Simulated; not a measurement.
# Au(100) + 2 layers V(100) / 5.0 Å vacuum / Au(100) under bias

Aim: the current through Au(100) + 2 layers V(100) / 5.0 Å vacuum / Au(100) against voltage, with the density solved under bias.

Program: an electronic-structure code. Level of theory: plane-wave DFT, PBE, PAW files; density and current solved under bias between two reservoirs (Landauer), atoms on ideal sites; PAW set soft_1. Results are calculated unless marked as measured.

## (1) The starting structure

The cell holds 26 atoms: 24 Au and 2 V. Its edges and angles: a = 2.884 Å, b = 2.884 Å, c = 67.379 Å, α = 90.0°, β = 90.0°, γ = 90.0°. It derives from Au and V. Regions: left lead, 14 atoms (12 Au and 2 V); right lead, 12 atoms (12 Au). Vacuum lies along c.

## (2) Current against voltage

The density is solved on a 7×7 mesh with one point along the slab's normal, since vacuum closes the cell; the transmission takes a finer 20×20 mesh, because tunnelling weighs small parts of the zone. The current is taken at 300 K, and the energy step of 0.036 eV resolves that Fermi function; the density is filled with the wider smearing of 0.1 eV, which the coarser mesh needs. The outer part of each lead acts as a reservoir. Both signs of the bias are run because the two electrodes differ.

Contents of input.yaml:

```yaml
crystal:
  lattice:
    - [2.8837582304, 0.0, 0.0]
    - [0.0, 2.8837582304, 0.0]
    - [0.0, 0.0, 67.37922092]
  atoms:
    - { symbol: Au, position: [0.0, 0.0, 0.1038895954] }
    - { symbol: Au, position: [0.5, 0.5, 0.1341530056] }
    - { symbol: Au, position: [0.0, 0.0, 0.1644164158] }
    - { symbol: Au, position: [0.5, 0.5, 0.1946798259] }
    - { symbol: Au, position: [0.0, 0.0, 0.2249432361] }
    - { symbol: Au, position: [0.5, 0.5, 0.2552066463] }
    - { symbol: Au, position: [0.0, 0.0, 0.2854700565] }
    - { symbol: Au, position: [0.5, 0.5, 0.3157334666] }
    - { symbol: Au, position: [0.0, 0.0, 0.3459968768] }
    - { symbol: Au, position: [0.5, 0.5, 0.376260287] }
    - { symbol: Au, position: [0.0, 0.0, 0.4065236972] }
    - { symbol: Au, position: [0.5, 0.5, 0.4367871073] }
    - { symbol: V, position: [0.0, 0.0, 0.4642812212] }
    - { symbol: V, position: [0.5, 0.5, 0.4890060388] }
    - { symbol: Au, position: [0.5, 0.5, 0.5632128927] }
    - { symbol: Au, position: [0.0, 0.0, 0.5934763028] }
    - { symbol: Au, position: [0.5, 0.5, 0.623739713] }
    - { symbol: Au, position: [0.0, 0.0, 0.6540031232] }
    - { symbol: Au, position: [0.5, 0.5, 0.6842665334] }
    - { symbol: Au, position: [0.0, 0.0, 0.7145299435] }
    - { symbol: Au, position: [0.5, 0.5, 0.7447933537] }
    - { symbol: Au, position: [0.0, 0.0, 0.7750567639] }
    - { symbol: Au, position: [0.5, 0.5, 0.8053201741] }
    - { symbol: Au, position: [0.0, 0.0, 0.8355835842] }
    - { symbol: Au, position: [0.5, 0.5, 0.8658469944] }
    - { symbol: Au, position: [0.0, 0.0, 0.8961104046] }
kpoints:
  mp_grid: { grid: [7, 7, 1] }
hamiltonian:
  xc: pbe
  pseudopotentials: { kind: paw, paw: { folder: soft_1 } }
scf:
  occupations: { method: fermi_dirac, width: 0.1 }
  max_iter: 80
output:
  current_voltage:
    leads: [[5, 7], [19, 21]]
    bias: [0.5, -0.5, 1.0, -1.0]
    kmesh: [20, 20]
    de: 0.036
    electrode_ends: [13, 14]
  write_potential: true
  write_density: true
  volumetric_format: npy
  elf: true
```

Command:

```
$ dft run input.yaml --threads 4 --pin off --max-ram 15360MiB --backend cpu --events-out ev --progress --plain --runs-dir out
```

Numbers of over 12 decimals in the logs are rounded to 6 here.

What it wrote:

```text
Engine: dft, x86_64-unknown-linux-gnu
Pseudopotentials: kind: paw
Pseudopotential: Au, paw, valence charge 19, recommended cutoff 420 eV (normal), soft_1/Au.paw
Pseudopotential: V, paw, valence charge 13, recommended cutoff 420 eV (normal), soft_1/V.paw
Functional definition: PBE
  parameter kappa = 0.804
  parameter beta = 0.066725
  exchange = pbe_x(kappa = kappa, mu = beta*pi^2/3)
  correlation = pbe_c(beta = beta)
Crystal: 26 atoms, lattice volume = 560.330 Å³
Basis set: ecut = 420 eV, 10893 PW (Γ)
Bands: 290, of which v1, the nominal top of the filled ones, is band 241 counted from 1 (240 counted from 0)
Symmetry: 8 space group operations
Space group: P4mm (ITA 99), of the structure as read, at distance tolerance 8.2e-5 Å
k-points: 10 of 49
Non-local potential: Au, projectors of the file, l = 0: 3, l = 1: 2, l = 2: 2, l = 3: 1
Non-local potential: V, projectors of the file, l = 0: 3, l = 1: 2, l = 2: 3, l = 3: 1
PAW form: soft (Blöchl's): semilocal exchange-correlation on the pseudo side does not see the compensation charge
PAW one-centre angular grid: Au, 590 points (default); XC on 64 Gauss nodes
PAW one-centre angular grid: V, 590 points (default); XC on 64 Gauss nodes
Initial wavefunctions: pseudopotential atomic-orbital guess
Functional: x = pbe(κ = 0.804, μ = 0.219515), c = pbe(β = 0.066725)
SCF iter   1: F=—  HF=-321478.033119 eV  |F-HF|=—  |Δ(HF+E_count)|=         —  Δρ=1.94e-1  dr2=7.22e3  ethr=3.10e-3  ⟨swp⟩=5.5  Hψ=10368  notcnv=0  defer=155
preconditioner: auto → LDOS  [metal: Δε(μ)=0.030 eV  Ē_g=8.464 eV  σ=0.100 eV  W_gap=0.08  n_scr=188 (ndim 8)  ℏωp=26.0 eV  f_vac=0.200  D(μ)=21.57/eV (n_scr^D=180)  β→1.0]
SCF iter   2: F=—  HF=-321466.098246 eV  |F-HF|=—  |Δ(HF+E_count)|=    1.19e1  Δρ=1.22e-1  dr2=1.44e2  ethr=3.10e-3  ⟨swp⟩=3.8  Hψ=6565  notcnv=0  defer=292
SCF iter   3: F=—  HF=-321450.902970 eV  |F-HF|=—  |Δ(HF+E_count)|=    1.52e1  Δρ=2.74e-2  dr2=4.11e1  ethr=3.10e-3  ⟨swp⟩=3.0  Hψ=6025  notcnv=0  defer=281
SCF iter   4: F=—  HF=-321450.886694 eV  |F-HF|=—  |Δ(HF+E_count)|=   1.63e-2  Δρ=1.51e-2  dr2=1.24e1  ethr=3.10e-3  ⟨swp⟩=2.1  Hψ=3032  notcnv=0  defer=273
SCF iter   5: F=—  HF=-321450.856653 eV  |F-HF|=—  |Δ(HF+E_count)|=   3.00e-2  Δρ=3.67e-3  dr2=6.12e-1  ethr=2.57e-3  ⟨swp⟩=2.1  Hψ=3177  notcnv=0  defer=272
SCF iter   6: F=—  HF=-321450.849695 eV  |F-HF|=—  |Δ(HF+E_count)|=   6.96e-3  Δρ=1.64e-3  dr2=3.13e-2  ethr=1.27e-4  ⟨swp⟩=2.1  Hψ=3609  notcnv=0  defer=266
SCF iter   7: F=—  HF=-321450.851872 eV  |F-HF|=—  |Δ(HF+E_count)|=   2.18e-3  Δρ=5.63e-4  dr2=1.31e-2  ethr=6.49e-6  ⟨swp⟩=2.4  Hψ=4132  notcnv=0  defer=266
SCF iter   8: F=—  HF=-321450.851787 eV  |F-HF|=—  |Δ(HF+E_count)|=   8.49e-5  Δρ=2.49e-4  dr2=3.53e-3  ethr=2.73e-6  ⟨swp⟩=1.3  Hψ=2641  notcnv=0  defer=266
SCF iter   9: F=—  HF=-321450.851831 eV  |F-HF|=—  |Δ(HF+E_count)|=   4.44e-5  Δρ=4.76e-5  dr2=2.03e-5  ethr=7.32e-7  ⟨swp⟩=2.0  Hψ=2929  notcnv=0  defer=266
SCF iter  10: F=—  HF=-321450.851221 eV  |F-HF|=—  |Δ(HF+E_count)|=   6.11e-4  Δρ=2.75e-5  dr2=8.62e-6  ethr=4.22e-9  ⟨swp⟩=2.9  Hψ=5739  notcnv=0  defer=266
SCF iter  11: F=—  HF=-321450.851221 eV  |F-HF|=—  |Δ(HF+E_count)|=   2.80e-7  Δρ=1.29e-5  dr2=2.52e-6  ethr=1.79e-9  ⟨swp⟩=2.2  Hψ=4171  notcnv=0  defer=266
SCF iter  12: F=-321450.851221 eV  HF=-321450.851221 eV  |F-HF|=4.46e-8  |Δ(HF+E_count)|=   8.85e-8  Δρ=2.52e-6  dr2=9.00e-8  ethr=2.07e-11  ⟨swp⟩=13.7  Hψ=16603  notcnv=0
SCF 1 converged in 12 iterations: F = -321450.851221 eV  dr2 = 9.00e-8
  greatest PAW one-centre occupation: 1.000 electrons in one spin orbital (limit 2), on the Au atom at site 11 (counted from 0), in its partial waves of l = 0
bias +0 V, iteration  1: dr2 2.44e-1 eV, mean Fermi level 14.7470 eV
bias +0 V, iteration  2: dr2 1.61e-2 eV, mean Fermi level 14.7468 eV
bias +0 V, iteration  3: dr2 2.10e-3 eV, mean Fermi level 14.7502 eV
bias +0 V, iteration  4: dr2 2.65e-4 eV, mean Fermi level 14.7514 eV
bias +0 V, iteration  5: dr2 1.15e-5 eV, mean Fermi level 14.7516 eV
bias +0 V, iteration  6: dr2 2.15e-7 eV, mean Fermi level 14.7517 eV
bias +0 V, iteration  7: dr2 5.78e-8 eV, mean Fermi level 14.7517 eV
bias +0.5 V, iteration  1: dr2 7.18e1 eV, mean Fermi level 14.6438 eV
bias +0.5 V, iteration  2: dr2 1.25e1 eV, mean Fermi level 14.7031 eV
bias +0.5 V, iteration  3: dr2 4.58e-2 eV, mean Fermi level 14.7441 eV
bias +0.5 V, iteration  4: dr2 4.41e-3 eV, mean Fermi level 14.7449 eV
bias +0.5 V, iteration  5: dr2 3.18e-3 eV, mean Fermi level 14.7426 eV
bias +0.5 V, iteration  6: dr2 1.36e-3 eV, mean Fermi level 14.7433 eV
bias +0.5 V, iteration  7: dr2 6.07e-5 eV, mean Fermi level 14.7440 eV
bias +0.5 V, iteration  8: dr2 1.91e-5 eV, mean Fermi level 14.7441 eV
bias +0.5 V, iteration  9: dr2 2.05e-6 eV, mean Fermi level 14.7441 eV
bias +0.5 V, iteration 10: dr2 6.08e-8 eV, mean Fermi level 14.7442 eV
bias -0.5 V, iteration  1: dr2 2.33e-1 eV, mean Fermi level 14.7685 eV
bias -0.5 V, iteration  2: dr2 1.49e-2 eV, mean Fermi level 14.7649 eV
bias -0.5 V, iteration  3: dr2 1.06e-3 eV, mean Fermi level 14.7638 eV
bias -0.5 V, iteration  4: dr2 7.50e-4 eV, mean Fermi level 14.7627 eV
bias -0.5 V, iteration  5: dr2 1.70e-4 eV, mean Fermi level 14.7630 eV
bias -0.5 V, iteration  6: dr2 8.81e-6 eV, mean Fermi level 14.7632 eV
bias -0.5 V, iteration  7: dr2 2.76e-7 eV, mean Fermi level 14.7633 eV
[...]
bias -1 V, iteration  2: dr2 2.73e-2 eV, mean Fermi level 14.7718 eV
bias -1 V, iteration  3: dr2 5.60e-3 eV, mean Fermi level 14.7699 eV
bias -1 V, iteration  4: dr2 5.90e-4 eV, mean Fermi level 14.7706 eV
bias -1 V, iteration  5: dr2 1.22e-4 eV, mean Fermi level 14.7708 eV
bias -1 V, iteration  6: dr2 3.03e-5 eV, mean Fermi level 14.7706 eV
bias -1 V, iteration  7: dr2 1.99e-6 eV, mean Fermi level 14.7705 eV
bias -1 V, iteration  8: dr2 1.32e-7 eV, mean Fermi level 14.7705 eV
bias -1 V, iteration  9: dr2 3.96e-8 eV, mean Fermi level 14.7705 eV
transmission: 251 of 2508 steps passed
transmission: 506 of 2508 steps passed
[...]
transmission: 2640 of 2640 steps passed
WARN: The output density's exchange-correlation potential varies sharply where the density is thin. Do not read a vacuum level from v_tot or v_xc, or from such a field of the output density. On a cell that repeats whose density bears no net charge and no dipole along the vacuum's axis use v_es (v_loc + v_h of the components); under efield.dipole_correction with no amplitude use v_es + v_field, which holds any externa [...]
SCF converged after 12 iterations
Free energy (F): -321450.851221 eV
Harris-Foulkes:  -321450.851221 eV  (|F-HF|=4.46e-8)
Internal energy: -321450.472818 eV  (E = F + TS)
E sigma→0 (E₀):  -321450.662020 eV
Entropy (-TS):   -0.378402 eV (-14.554 meV/atom)
Fermi energy:    14.737739 eV
--- Per-component energies (eV) ---
  E_band       = -7978.813494
  E_kinetic    = 14464.522350
  E_local      = -750015.576081  (includes V_loc(G=0)·N_el)
  E_nonlocal   = 2515.149461
  E_hartree    = 370777.191830
  E_xc         = -5397.439621
  E_vxc        = -6566.574529  (∫ρ·V_xc dr)
  E_paw        = -235808.872502  (= ΣΔE_a)
  E_vpaw       = -9930.735964  (= ΣTr[D̂ρ^β])
  E_aug_tail   = 0.042815  (compensation charges beyond the density's cutoff)
  E_ewald      = 282014.508930
  E_smearing   = -0.378402  (= −TS)
  E_closure    = 0.000000  (closes the sum)
  Σ components = -321450.851221   (vs F -321450.851221, Δ=0.00e0)
--- Band table (eV; the first three rows and the last of 10) ---
  k-point 0: bands = [... 237 lower, 12.9893, 12.9951, 13.0446, 13.0446, 13.0872, 13.0872, 13.1171, 13.1171, ... 45 higher]
  k-point 1: bands = [... 237 lower, 12.9411, 12.9822, 13.0771, 13.0800, 13.0882, 13.1283, 13.7166, 13.7827, ... 45 higher]
  k-point 2: bands = [... 237 lower, 12.9853, 13.0764, 13.2598, 13.4923, 13.8420, 14.1328, 14.3359, 14.5506, ... 45 higher]
  k-point 9: bands = [... 237 lower, 16.3474, 16.3943, 16.6667, 16.7643, 16.8759, 16.8771, 17.0384, 17.2222, ... 45 higher]
--- Current–voltage curve ---
  leads      : [5, 7] from 7.00 to 29.43 and [19, 21] from 37.95 to 60.38 Å, reservoirs outside 21.27 and 46.11
  electrodes : end at 32.95 and 37.95 Å
  density    : 309 bands, filled at a thermal energy of 1.000e-1 eV; current at 300 K
  bias (V)   current (A)   every other point   every other energy   edges, levels   drop (V)   electrons moved   misfit (meV)   iterations
        +0      0.0000e0            0.0000e0             0.0000e0        0.0000e0     +0.000            0.00e0          185.7   7
      +0.5     4.5746e-6           4.2487e-6            4.5662e-6      6.4236e-12     +0.454           4.68e-3          184.2   10
      -0.5    -2.1579e-6          -2.2122e-6           -2.1643e-6      5.9683e-12     -0.476          -6.97e-3          182.6   9
        +1     8.3866e-6           8.1020e-6            8.4051e-6       2.9639e-9     +0.900           1.02e-2          179.9   8
        -1    -5.2562e-6          -5.3246e-6           -5.2404e-6      6.0275e-11     -0.940          -1.08e-2          177.5   9
  At 0 V the conductance is 4.4511e-6 S, 5.3524e13 S/m².
```

Run time: 11 min. Hardware: 4 threads of Intel Xeon 6975P-C (Granite Rapids), shared host; peak memory 4.5 GiB; 37 min of CPU time.

Reading the cycles: dr2 is the Hartree energy of the density residual (eV), the measure of convergence; HF is the Harris–Foulkes estimate of the energy, which meets the free energy F at convergence.

This run has no spin polarisation, although V can carry a moment.

Numbers from this step:

* free energy: -321450.8512 eV
* energy at zero smearing: -321450.6620 eV
* Fermi energy: 14.74 eV
* conductance at 0 V: 5.35e13 S/m²
* conductance at 0 V per cell: 0.05745 G₀
* current at 0.5 V: 4.57e-6 A
* voltage drop at 0.5 V: 0.4537 V
* current at -0.5 V: -2.16e-6 A
* voltage drop at -0.5 V: -0.4763 V
* current at 1 V: 8.39e-6 A
* voltage drop at 1 V: 0.9002 V
* current at -1 V: -5.26e-6 A
* voltage drop at -1 V: -0.9401 V
* cell area: 8.316 Å²
* I/V at the lowest positive bias, per cell: 0.1181 G₀

Cell area 8.316 Å². Table of current through one cell, I by bias:

| bias (V) | current through one cell, I (μA) |
| --- | --- |
| -1.000 | -5.26 |
| -0.500 | -2.16 |
| 0.000 | 0 |
| 0.500 | 4.57 |
| 1.000 | 8.39 |

Curves for up to five of the biases; the window between the two Fermi levels is ±V/2. Transmission per spin, zone mean against energy, zero at the mean Fermi level; read off at these points:

| energy (eV) | 0 V | 0.5 V | -0.5 V | 1 V | -1 V |
| --- | --- | --- | --- | --- | --- |
| -0.792 | - | - | - | 0.00927 | 0.104 |
| -0.684 | - | - | - | 0.0143 | 0.0909 |
| -0.576 | - | - | - | 0.0236 | 0.0772 |
| -0.468 | - | 0.0589 | 0.111 | 0.0360 | 0.0477 |
| -0.324 | - | 0.119 | 0.0466 | 0.0587 | 0.0424 |
| -0.216 | 0.144 | 0.177 | 0.0489 | 0.0961 | 0.0329 |
| -0.108 | 0.0717 | 0.152 | 0.0653 | 0.167 | 0.0433 |
| -0.036 | 0.0629 | 0.152 | 0.0494 | 0.211 | 0.0635 |
| 0.000 | 0.0527 | 0.137 | 0.0405 | 0.195 | 0.0592 |
| 0.072 | 0.0806 | 0.0936 | 0.0585 | 0.179 | 0.0555 |
| 0.108 | 0.0635 | 0.0630 | 0.0522 | 0.166 | 0.0587 |
| 0.216 | 0.0486 | 0.0565 | 0.0687 | 0.128 | 0.0727 |
| 0.324 | - | 0.0742 | 0.0624 | 0.0629 | 0.106 |
| 0.468 | - | 0.0672 | 0.0911 | 0.0635 | 0.138 |
| 0.576 | - | - | - | 0.0725 | 0.129 |
| 0.684 | - | - | - | 0.0725 | 0.0918 |
| 0.792 | - | - | - | 0.0714 | 0.0950 |

The open channels of the leads at 0 V, zone mean by energy, zero at the Fermi level:

| energy (eV) | channels left | channels right |
| --- | --- | --- |
| -0.288 | 0.892 | 0.892 |
| -0.252 | 0.902 | 0.902 |
| -0.216 | 0.912 | 0.912 |
| -0.180 | 0.912 | 0.912 |
| -0.144 | 0.932 | 0.912 |
| -0.108 | 0.932 | 0.932 |
| -0.072 | 0.932 | 0.932 |
| -0.036 | 0.953 | 0.953 |
| 0.000 | 0.953 | 0.953 |
| 0.036 | 0.953 | 0.953 |
| 0.072 | 0.953 | 0.943 |
| 0.108 | 0.953 | 0.953 |
| 0.144 | 0.953 | 0.953 |
| 0.180 | 0.963 | 0.963 |
| 0.216 | 0.963 | 0.963 |
| 0.252 | 0.963 | 0.963 |
| 0.288 | 0.983 | 0.983 |

Hartree potential energy less that at 0 V, planar mean against z:

| z (Å) | 0.5 V (eV) | -0.5 V (eV) | 1 V (eV) | -1 V (eV) |
| --- | --- | --- | --- | --- |
| 0.0 | -0.0132 | 0.00592 | -0.0210 | 0.0150 |
| 2.5 | 0.100 | -0.107 | 0.204 | -0.210 |
| 5.0 | 0.210 | -0.212 | 0.421 | -0.423 |
| 7.5 | 0.240 | -0.236 | 0.479 | -0.475 |
| 10.0 | 0.239 | -0.236 | 0.476 | -0.475 |
| 12.5 | 0.234 | -0.236 | 0.467 | -0.473 |
| 15.0 | 0.231 | -0.234 | 0.460 | -0.469 |
| 17.5 | 0.227 | -0.229 | 0.450 | -0.459 |
| 20.0 | 0.220 | -0.225 | 0.437 | -0.449 |
| 22.5 | 0.220 | -0.226 | 0.437 | -0.451 |
| 25.0 | 0.222 | -0.229 | 0.440 | -0.456 |
| 27.5 | 0.221 | -0.228 | 0.440 | -0.453 |
| 30.0 | 0.222 | -0.226 | 0.443 | -0.446 |
| 32.5 | 0.204 | -0.225 | 0.418 | -0.466 |
| 35.0 | -0.0409 | 3.0e-4 | -0.0892 | 0.0958 |
| 37.5 | -0.232 | 0.244 | -0.468 | 0.475 |
| 40.0 | -0.235 | 0.246 | -0.469 | 0.479 |
| 42.5 | -0.234 | 0.249 | -0.465 | 0.487 |
| 45.0 | -0.231 | 0.249 | -0.459 | 0.485 |
| 47.5 | -0.235 | 0.251 | -0.468 | 0.492 |
| 50.0 | -0.238 | 0.252 | -0.478 | 0.496 |
| 52.5 | -0.245 | 0.253 | -0.493 | 0.501 |
| 55.0 | -0.251 | 0.255 | -0.504 | 0.507 |
| 57.5 | -0.253 | 0.259 | -0.508 | 0.513 |
| 60.0 | -0.255 | 0.259 | -0.511 | 0.514 |
| 62.5 | -0.228 | 0.224 | -0.449 | 0.448 |
| 65.0 | -0.121 | 0.113 | -0.235 | 0.229 |

Electrostatic potential energy in the ca plane at fractional y = 0.000, with atoms of Au and V within 0.2 Å of it. With pseudopotentials it is smooth inside the atoms' cores, unlike the true potential.

Values in eV, 5 rows by 16 columns, each cell a mean:
```
-11 -28  12  17  -7 -30   9  16  -9 -22  14  18  19  19  20  19
 10   2  16  16  11   1  15  15  10   5  15  16  18  19  19  17
 15  14  16  15  16  14  16  15  15  14  15  15  18  19  19  16
  3 -10  15  16   5 -11  14  16   4  -6  15  17  18  19  19  18
-15 -31  11  17 -11 -32   8  16 -12 -24  13  19  19  19  20  19
```
Columns run along c (16.0 Å, from fractional 0.33 to 0.57 of the cell; values clipped at the 3rd and 97th percentile), rows up along a (2.9 Å). Atoms in or near the plane, at fractional coordinates: Au at (0.35, 0.00), Au at (0.41, 0.00), V at (0.46, 0.00).

Valence density in the ca plane at fractional y = 0.000, with atoms of Au and V within 0.2 Å of it. It is the smooth field of the valence electrons, not physical close to the nuclei.

Values in units of 1e0 e/Å³, 5 rows by 16 columns, each cell a mean:
```
3.0 6.9 0.4 0.1 2.4 7.4 0.5 0.1 2.3 5.6 0.3 0.1 0.0 0.0 0.0 0.1
0.5 1.0 0.2 0.2 0.4 1.1 0.2 0.2 0.3 0.5 0.2 0.1 0.0 0.0 0.0 0.2
0.2 0.3 0.2 0.3 0.2 0.3 0.2 0.3 0.2 0.3 0.2 0.1 0.0 0.0 0.1 0.2
1.0 2.2 0.3 0.2 0.8 2.4 0.3 0.2 0.6 1.2 0.2 0.1 0.0 0.0 0.0 0.1
4.0 9.2 0.5 0.1 3.2 9.8 0.7 0.1 3.3 8.2 0.3 0.1 0.0 0.0 0.0 0.1
```
Columns run along c (16.0 Å, from fractional 0.33 to 0.57 of the cell), rows up along a (2.9 Å). Atoms in or near the plane, at fractional coordinates: Au at (0.35, 0.00), Au at (0.41, 0.00), V at (0.46, 0.00).

ELF in the ca plane at fractional y = 0.000, with atoms of Au and V within 0.2 Å of it. It is the smooth field of the valence electrons, not physical close to the nuclei.

Ten even steps from '0' (0.02) to '9' (0.79), each cell a mean:
```
35787531111357875321111588733777753100000111
24565422112245654222221256424665543100001111
23343222222223433222232112346543432100011222
22222222222222222222233223677533332000011222
22332222222222332222233212466533332100011222
23554322222234543222222133335654443100001122
35676421111356765321211478623676653100001111
46897531111357986321111688833788764100000011
```
Columns run along c (16.0 Å, from fractional 0.33 to 0.57 of the cell), rows up along a (2.9 Å). Atoms in or near the plane, at fractional coordinates: Au at (0.35, 0.00), Au at (0.41, 0.00), V at (0.46, 0.00).

The biased cycles converged, and the potential of a lead differs from one period to the next by at most 186 meV, more than the few hundredths of an eV wanted.

By hand: at 1 V the transmission averages 0.110 per spin between −V/2 and V/2, so I ≈ G0 T V = 7.748×10⁻⁵ S × 0.110 × 1 V = 8.5e-6 A, against 8.4e-6 A from the program's sum.

## (3) Slope of the curve

This step: plane-wave DFT, PBE, PAW files; density and current solved under bias between two reservoirs (Landauer), differences of the sweep; PAW set soft_1.

The dI/dV by differences by bias:

| bias (V) | dI/dV by differences (G0 a cell) |
| --- | --- |
| -0.750 | 0.0800 |
| -0.250 | 0.0557 |
| 0.250 | 0.118 |
| 0.750 | 0.0984 |

Rectification, by row:

| \|V\| (V) | I(+V) / \|I(-V)\| |
| --- | --- |
| 0.5 | 2.12 |
| 1 | 1.596 |

## (4) Results

```
conductance at 0 V        : 5.4e13 S/m²
current density at -1 V   : -6.32e13 A/m²
current density at -0.5 V : -2.59e13 A/m²
current density at 0.5 V  : 5.50e13 A/m²
current density at 1 V    : 1.01e14 A/m²
voltage drop at 1 V       : 0.900 V
```

The junction passes 1.0e14 A/m² at 1 V and has a conductance of 5.4e13 S/m² at 0 V. With 0.057 G0 per surface cell the junction lies between tunnelling and contact. 90.0 % of the bias falls between the cuts in the two leads at 1 V, the rest at the reservoirs. From 0.5 to 1 V in size, I/V changes by a factor of 0.92 on the positive branch (near linear) and 1.2 on the negative one (superlinear). The conductance at 0 V is 0.49 times I/V at 0.5 V: the 0 V transmission averaged over ±0.25 eV is 0.074; the step from there to 0.12 is the change of the transmission under bias. At ±1 V the current is 1.6 times larger when the lower lead has the higher Fermi level, and the half mesh gives the same sense (1.5). The leads' potential fails to repeat by up to 186 meV, more than the few hundredths of an eV wanted. On every other k-point the current differs by up to 7.1 % (at 0.5 V), a sign, though no proof, that the mesh serves. Spin-orbit coupling is left out, which matters for Au. V(100) is compressed by 4.7 % in plane to fit Au(100), at its own atomic volume.

[Logs are printed without paths, hosts, clocks, repeated set-up lines and the standing remarks that a program may print on its own settings, such as how far it seeks lower states.]

[Hosts, paths, dates, database ids (printed as entryN), source tags and the programs' standing remarks are cut or masked in the printed files.]
